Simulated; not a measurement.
# Barriers and T(E) in SiC/AlN/Hf, part 3 of 5

Wanted: barrier heights, local density of states and T(E) for SiC/AlN/Hf. The semiconductor is SiC zinc blende(111), undoped, with its far face capped by hydrogen, and the metal is Hf hcp(0001), with AlN zinc blende(111) between them (whole bilayers). After relaxation the nearest pair at the metal is Hf–Al at 3.23 Å, at a slant. The common net has a side of 3.104 Å, which strains the semiconductor by +0.2 %, the layer between by -0.2 % and the metal by -3.0 %, against typed lattice constants near PBE's. The first steps treat the bulk crystals alone.

PBE DFT, plane waves, PAW files (the session's first sound run).

So far. Step 4 (Relaxation): The largest force component on a free atom ends at 0.017 eV/Å. At one or more of this run's solves the program warned of density in the dipole ramp over its bound, where dipole, forces and levels can be off.

## (5) The contact's transmission, atomic planes in the barrier 4, gap between the electrodes 7.79 Å

This step: PBE DFT, plane waves, PAW files; ballistic transmission by layer matching between semi-infinite leads.

System of this step: SiC/AlN/Hf. The cell holds 31 atoms: 7 C, 7 Si, 2 N, 2 Al, 12 Hf and 1 H. Its edges and angles: a = 3.104 Å, b = 3.104 Å, c = 67.120 Å, α = 90.0°, β = 90.0°, γ = 120.0°. Regions: left electrode, 14 atoms (7 C and 7 Si); barrier, 4 atoms (2 N and 2 Al); right electrode, 12 atoms (12 Hf). Vacuum lies along c.

The semiconductor is one lead and the metal the other. The lead's open channels mark its band edges against the Fermi level.

Contents of input.yaml:

```yaml
crystal:
  lattice:
    - [3.104, 0.0, 0.0]
    - [-1.552, 2.6881428533, 0.0]
    - [0.0, 0.0, 67.1195482783]
  atoms:
    - { symbol: C, position: [0.66666667, 0.33333333, 0.1206801924] }
    - { symbol: Si, position: [0.0, 0.0, 0.1300753826] }
    - { symbol: C, position: [0.0, 0.0, 0.158336692] }
    - { symbol: Si, position: [0.33333333, 0.66666667, 0.1677318821] }
    - { symbol: C, position: [0.33333333, 0.66666667, 0.1959931915] }
    - { symbol: Si, position: [0.66666667, 0.33333333, 0.2053883817] }
    - { symbol: C, position: [0.66666667, 0.33333333, 0.2336496911] }
    - { symbol: Si, position: [0.0, 0.0, 0.2430448813] }
    - { symbol: C, position: [0.0, 0.0, 0.2713061907] }
    - { symbol: Si, position: [0.33333333, 0.66666667, 0.2807013808] }
    - { symbol: C, position: [0.33333333, 0.66666667, 0.3089626902] }
    - { symbol: Si, position: [0.66666667, 0.33333333, 0.3183578804] }
    - { symbol: C, position: [0.66666667, 0.33333333, 0.346811793] }
    - { symbol: Si, position: [0.0, 0.0, 0.3556820891] }
    - { symbol: "N", position: [0.0, 0.0, 0.3825189712] }
    - { symbol: Al, position: [0.33333333, 0.66666667, 0.392850217] }
    - { symbol: "N", position: [0.33333333, 0.66666667, 0.4205335366] }
    - { symbol: Al, position: [0.66666667, 0.33333333, 0.4315593858] }
    - { symbol: Hf, position: [0.0, 0.0, 0.4716764268] }
    - { symbol: Hf, position: [0.33333333, 0.66666667, 0.5087838956] }
    - { symbol: Hf, position: [0.0, 0.0, 0.5477490027] }
    - { symbol: Hf, position: [0.33333333, 0.66666667, 0.5864111664] }
    - { symbol: Hf, position: [0.0, 0.0, 0.6250733301] }
    - { symbol: Hf, position: [0.33333333, 0.66666667, 0.6637354937] }
    - { symbol: Hf, position: [0.0, 0.0, 0.7023976574] }
    - { symbol: Hf, position: [0.33333333, 0.66666667, 0.741059821] }
    - { symbol: Hf, position: [0.0, 0.0, 0.7797219847] }
    - { symbol: Hf, position: [0.33333333, 0.66666667, 0.8183841484] }
    - { symbol: Hf, position: [0.0, 0.0, 0.857046312] }
    - { symbol: Hf, position: [0.33333333, 0.66666667, 0.8957084757] }
    - { symbol: H, position: [0.66666667, 0.33333333, 0.1042915243] }
kpoints:
  mp_grid: { grid: [12, 12, 1] }
scf:
  occupations: { method: fermi_dirac, width: 0.1 }
  max_iter: 150
hamiltonian:
  xc: pbe
efield:
  axis: 3
  dipole_correction: true
output:
  transmission:
    kmesh: [18, 18]
    e_range: [-2.5, 2.5]
    de: 0.05
    leads: [[5, 7], [24, 26]]
  dos: { projected: true, e_range: [-6, 5], de: 0.05 }
  write_potential: true
  write_density: true
  volumetric_format: npy
  elf: true
```

Started as:

```console
$ dft run input.yaml --threads 4 --pin off --max-ram 16384MiB --backend cpu --events-out ev --progress --plain --runs-dir out
```

Numbers of over 12 decimals in the logs are rounded to 6 here.

Output:

```text
[...]
Crystal: 31 atoms, lattice volume = 560.045 Å³
Basis set: ecut = 420 eV, 10893 PW (Γ)
Bands: 231, of which v1, the nominal top of the filled ones, is band 193 counted from 1 (192 counted from 0)
Symmetry: 6 space group operations
[...]
k-points: 19 of 144 (time reversal used)
[...]
SCF iter   1: F=—  HF=-196729.958777 eV  |F-HF|=—  |Δ(HF+E_count)|=         —  Δρ=1.27e-2  dr2=2.81e2  ethr=1.77e-3  p=-0.025 e·Å  D=-8.09e-3 V/Å  ΔV_dip=0.54 eV  dr2_dipole=1.49e2  V_vac-E_F(+/−)=4.58/4.12 eV  ⟨swp⟩=6.3  Hψ=17312  notcnv=0  defer=110
[...]
SCF iter  15: F=-196728.974559 eV  HF=-196728.974559 eV  |F-HF|=4.90e-8  |Δ(HF+E_count)|=   5.59e-8  Δρ=2.28e-6  dr2=8.70e-8  ethr=2.60e-11  p=-0.075 e·Å  D=-2.44e-2 V/Å  ΔV_dip=1.64 eV  dr2_dipole=8.20e-10  V_vac-E_F(+/−)=4.31/2.77 eV  ⟨swp⟩=17.2  Hψ=18142  notcnv=0
[...]
SCF 1 converged in 15 iterations: F = -196728.974559 eV  dr2 = 8.70e-8
[...]
transmission: 198 of 1961 steps passed
transmission: 394 of 1961 steps passed
[...]
transmission: 1961 of 1961 steps passed
WARN: The output density's exchange-correlation potential varies sharply where the density is thin. Do not read a vacuum level from v_tot or v_xc, or from such a field of the output density. On a cell that repeats whose density bears no net charge and no dipole along the vacuum's axis use v_es (v_loc + v_h of the components); under efield.dipole_correction with no amplitude use v_es + v_field, which holds any externa [...]
SCF converged after 15 iterations
Free energy (F): -196728.974559 eV
[...]
Internal energy: -196728.561567 eV  (E = F + TS)
E sigma→0 (E₀):  -196728.768063 eV
Entropy (-TS):   -0.412992 eV (-13.322 meV/atom)
Fermi energy:    12.519139 eV
Dipole field:    D = -0.024402 V/Å  (p = -0.075524 e·Å, saw-weighted, corrected)
Work function:   Φ+ = 4.3142 eV (in doubt: plateau slope 5.8e-1 eV/Å)   Φ− = 2.7687 eV
[...]
--- Band table (eV; the first three rows and the last of 19) ---
  k-point 0: bands = [... 189 lower, 13.0189, 13.2340, 13.3891, 13.4700, 13.7478, 13.7478, 13.7562, 13.7562, ... 34 higher]
  k-point 1: bands = [... 189 lower, 13.0124, 13.1693, 13.2019, 13.2304, 13.4790, 13.5110, 13.5832, 13.6253, ... 34 higher]
  k-point 2: bands = [... 189 lower, 12.6490, 12.6860, 12.7439, 12.8568, 12.9843, 13.0475, 13.1781, 13.3477, ... 34 higher]
  k-point 18: bands = [... 189 lower, 11.2716, 11.3873, 11.5874, 12.4266, 12.4316, 12.4719, 12.4853, 12.5450, ... 34 higher]
--- Transmission ---
  basis      : 73 plane waves across, 53 finite elements along
  points     : 37, standing for a mesh of 18 x 18
  energies   : 101 from -2.500000 to 2.500000 eV about the Fermi level, 0.050000 eV apart; the leads are filled to 0.000000 eV, and channels, transmission and decay are at 0.000000 eV
  crystal 0  : C1Si1, at the sites [5, 7], period 2.5275 Å, over 15.16 Å; its Hamiltonian steps by up to 111.0 meV: too much for a lead, lay more layers or, if its atoms are ordered, name the step of that order
    offset         : up to 0.0000 Å between an atom of the period and one for which it stands
    channels       : 2.777778e-2 a spin
    conductance    : none, the energies end too early or step too widely for 300 K: set another output.transmission.e_range or a lower de, or, where they end at an eighth of basis.ecutwfc, a higher one
    slowest decay  : 0.0761 /Å at (0.4444, 0.0556)
  crystal 1  : Hf2, at the sites [24, 26], period 5.1900 Å, over 25.95 Å; its Hamiltonian steps by up to 7.6 meV
[...]
channels       : 6.481481e-1 a spin
[...]
slowest decay  : 0.0604 /Å at (0.2222, 0.0000)
  junction   : crystal 0 to crystal 1, 16.95 to 43.95 Å
    transmission   : 0.000000e0 a spin
[...]
```

Elapsed: 5.8 min, on 4 threads of Arm Neoverse V1, shared host; peak memory 4.3 GiB.

Reading the cycles: dr2 is the Hartree energy of the density residual (eV), the measure of convergence; HF is the Harris–Foulkes estimate of the energy, which meets the free energy F at convergence.

This step gave:

- free energy: -196728.9746 eV
- Fermi energy: 12.52 eV
- level to which the leads are filled: 0 eV from the Fermi level
- transmission at the Fermi level (a spin, zone mean): 0
- channels of the lower lead: 0.02778
- channels of the upper lead: 0.6481
- potential step in the lower lead: 111 meV
- potential step in the upper lead: 7.6 meV

One spin. The transmission, zone mean by energy, zero at the Fermi level:

energy (eV), transmission, zone mean and a bar:
```
    -2.50      0.009 #
    -2.35      0.005 #
    -2.25      0.002 
    -2.10      0.000 
    -1.95      0.000 
    -1.80      0.000 
    -1.70      0.000 
    -1.55      0.000 
    -1.40      0.000 
    -1.30      0.000 
    -1.15      0.000 
    -1.00      0.000 
    -0.90      0.000 
    -0.75      0.000 
    -0.60      0.000 
    -0.45      0.000 
    -0.35      0.000 
    -0.20      0.000 
    -0.05      0.000 
     0.00      0.000 
     0.05      0.000 
     0.20      0.000 
     0.35      0.000 
     0.45      0.000 
     0.60      0.021 ###
     0.75      0.059 ##########
     0.90      0.118 ###################
     1.00      0.185 ##############################
     1.15      0.105 #################
     1.30      0.057 #########
     1.40      0.082 #############
     1.55      0.072 ############
     1.70      0.067 ###########
     1.80      0.065 ###########
     1.85      0.081 #############
     1.95      0.058 #########
     2.10      0.046 ########
     2.25      0.039 ######
     2.35      0.050 ########
     2.50      0.056 #########
```

One spin. Open channels, zone mean against energy, zero at the Fermi level:

```csv
energy (eV),lower lead,upper lead
-2.50,0.972,0.667
-2.35,0.75,0.602
-2.25,0.657,0.565
-2.10,0.509,0.608
-1.95,0.435,0.590
-1.80,0.287,0.552
-1.70,0.157,0.491
-1.55,0.0648,0.664
-1.40,0,0.719
-1.30,0,0.904
-1.15,0,1.12
-1.00,0,1.27
-0.90,0,1.38
-0.75,0,1.31
-0.60,0,1.01
-0.45,0,0.407
-0.35,0,0.5
-0.20,0,0.451
-0.05,0.00926,0.648
0.00,0.0278,0.648
0.05,0.0278,0.593
0.20,0.0648,0.981
0.35,0.120,1.23
0.45,0.120,1.23
0.60,0.176,1.34
0.75,0.176,1.27
0.90,0.231,1.22
1.00,0.306,1.06
1.15,0.306,0.917
1.30,0.343,0.827
1.40,0.361,0.784
1.55,0.472,0.830
1.70,0.528,0.830
1.80,0.528,0.997
1.95,0.602,0.948
2.10,0.639,1.11
2.25,0.713,1.15
2.35,0.806,1.05
2.50,0.898,1.03
```

Projected DOS an atom over height of the atomic layer and energy from the Fermi level. Layers: H C Si C Si C Si C Si C Si C Si C Si N Al N Al Hf Hf Hf Hf Hf Hf Hf Hf Hf Hf Hf Hf; projections on atoms miss part of the total, and the computed bands can run out at the top of the range; a column is the mean of 2 neighbouring layers, the last of those left over.

Values in states/eV, 22 rows by 16 columns, each cell a mean:
```
0.11 0.20 0.13 0.10 0.10 0.10 0.11 0.09 0.09 0.28 0.35 0.38 0.38 0.34 0.43 0.28
0.11 0.14 0.11 0.12 0.11 0.12 0.13 0.12 0.10 0.30 0.47 0.45 0.45 0.47 0.44 0.53
0.19 0.35 0.33 0.32 0.31 0.31 0.39 0.35 0.27 0.53 0.54 0.57 0.54 0.58 0.59 1.09
0.18 0.27 0.35 0.38 0.39 0.34 0.32 0.34 0.35 0.50 0.60 0.64 0.66 0.65 0.72 1.24
0.14 0.15 0.14 0.15 0.16 0.21 0.28 0.31 0.32 0.40 0.60 0.65 0.65 0.64 0.70 1.13
0.12 0.15 0.17 0.17 0.17 0.17 0.18 0.19 0.13 0.42 0.73 0.76 0.76 0.76 0.87 1.06
0.03 0.09 0.12 0.10 0.12 0.14 0.14 0.16 0.09 0.64 1.22 1.09 1.09 1.07 1.12 0.87
0.01 0.05 0.08 0.08 0.08 0.09 0.10 0.11 0.13 0.85 1.22 1.12 1.14 1.14 1.04 0.93
0.01 0.03 0.05 0.05 0.05 0.06 0.08 0.08 0.09 0.85 1.47 1.46 1.46 1.43 1.47 1.69
0.00 0.01 0.02 0.03 0.03 0.04 0.05 0.05 0.07 0.76 1.22 1.41 1.40 1.44 1.18 1.89
0.00 0.00 0.00 0.00 0.01 0.01 0.02 0.02 0.02 0.32 0.62 0.58 0.58 0.61 0.76 1.80
0.00 0.00 0.00 0.00 0.00 0.00 0.00 0.01 0.04 0.83 1.37 1.41 1.42 1.37 1.32 1.13
0.02 0.01 0.00 0.00 0.00 0.00 0.00 0.01 0.14 0.66 1.05 1.13 1.11 1.13 1.21 1.34
0.17 0.13 0.12 0.11 0.07 0.03 0.01 0.01 0.11 0.75 0.88 0.74 0.76 0.76 0.66 0.61
0.25 0.29 0.34 0.35 0.30 0.20 0.07 0.02 0.05 0.40 0.80 0.89 0.90 0.90 0.87 0.65
0.34 0.52 0.56 0.52 0.48 0.40 0.24 0.08 0.34 0.42 0.82 0.76 0.75 0.74 0.81 0.76
0.35 0.57 0.53 0.46 0.54 0.56 0.47 0.21 0.66 0.41 0.74 0.71 0.70 0.71 0.75 0.53
0.29 0.64 0.48 0.57 0.51 0.58 0.61 0.32 0.49 0.27 0.57 0.59 0.59 0.59 0.53 0.33
0.34 0.59 0.51 0.55 0.53 0.50 0.58 0.69 0.60 0.24 0.23 0.26 0.25 0.25 0.23 0.26
0.30 0.48 0.55 0.50 0.54 0.53 0.54 0.65 0.74 0.26 0.24 0.24 0.25 0.24 0.23 0.18
0.37 0.37 0.43 0.38 0.40 0.47 0.49 0.76 0.52 0.18 0.15 0.14 0.14 0.13 0.14 0.16
0.40 0.32 0.34 0.37 0.39 0.36 0.42 0.59 0.31 0.14 0.12 0.13 0.11 0.13 0.13 0.09
```
Columns: height of the atomic layer (Å) from 7.55 to 60.1 (not evenly spaced); rows upwards: energy from the Fermi level (eV) from -6 to 5.05.

ELF in the ca plane at fractional y = 0.667, with atoms of Si and C and Al and N and Hf within 0.2 Å of it. It is the smooth field of the valence electrons, not physical close to the nuclei.

Ten even steps from '0' (0.02) to '9' (0.91), each cell a mean:
```
53457763112454335799842478741012322365213321
53456763002454345899842478741012221465213421
42357874236787323578632367631357763344211211
10146643687898410133311244103788985223322334
00023223996257400000000010004984585112346776
00022123996147400000000010004983486112356787
10146633787788410123210233103788885212322344
32357874346887422577621367621467874244211212
```
Columns run along c (16.0 Å, from fractional 0.25 to 0.49 of the cell), rows up along a (3.1 Å). Atoms in or near the plane, at fractional coordinates: Si at (0.28, 0.33), C at (0.31, 0.33), Al at (0.39, 0.33), N at (0.42, 0.33).

Electrostatic potential energy in the ca plane at fractional y = 0.667, with atoms of Si and C and Al and N and Hf within 0.2 Å of it. With pseudopotentials it is smooth inside the atoms' cores, unlike the true potential.

Ten even steps from '0' (-41 eV) to '9' (15 eV), each cell a mean:
```
99999999877899877889999999999878899876678999
99999999877899877889999999999877899876678999
98889999888999988899998889999888999987789987
85247886689999999999876668975799999999999974
50004840059999999999867877720289999999999852
50004730059999999999867876710179999999999852
74136874589999999999876667864699999999999863
98788999888999988899987789999888999987789987
```
Columns run along c (16.0 Å, from fractional 0.27 to 0.51 of the cell; values clipped at the 3rd and 97th percentile), rows up along a (3.1 Å). Atoms in or near the plane, at fractional coordinates: Si at (0.28, 0.33), C at (0.31, 0.33), Al at (0.39, 0.33), N at (0.42, 0.33).

Valence density in the ca plane at fractional y = 0.667, with atoms of Si and C and Al and N and Hf within 0.2 Å of it. It is the smooth field of the valence electrons, not physical close to the nuclei.

Ten steps, logarithmic in the rise over the least value, from '0' (0.1 e/Å³) to '9' (3.4 e/Å³), each cell a mean:
```
43345543223444334566543455431123332222357764
43445543223444334566543455431123332223357764
43345554334555433455433345432345543222345553
21235544556776421233321234323568864211233443
10134324678886410012110121014689985211223443
00134314678886410011100121014689985211223443
21235544567776421233221233223578874211233443
33345554345665433455433345432345553222245553
```
Columns run along c (16.0 Å, from fractional 0.25 to 0.49 of the cell), rows up along a (3.1 Å). Atoms in or near the plane, at fractional coordinates: Si at (0.28, 0.33), C at (0.31, 0.33), Al at (0.39, 0.33), N at (0.42, 0.33).

The semiconductor's channels close between -1.55 and -0.10 eV. In the worse lead the potential repeats within 111 meV, which the program flags as too much for a lead, so a field runs through the lead, as a polar stacking gives, or the lead is short. At one or more of this run's solves the program warned of density in the dipole ramp over its bound, where dipole, forces and levels can be off.

[end of part 3 of 5]

[Logs are printed without paths, hosts, clocks, repeated set-up lines and the standing remarks that a program may print on its own settings, such as how far it seeks lower states.]

[Hosts, paths, dates, database ids (printed as entryN), source tags and the programs' standing remarks are cut or masked in the printed files.]
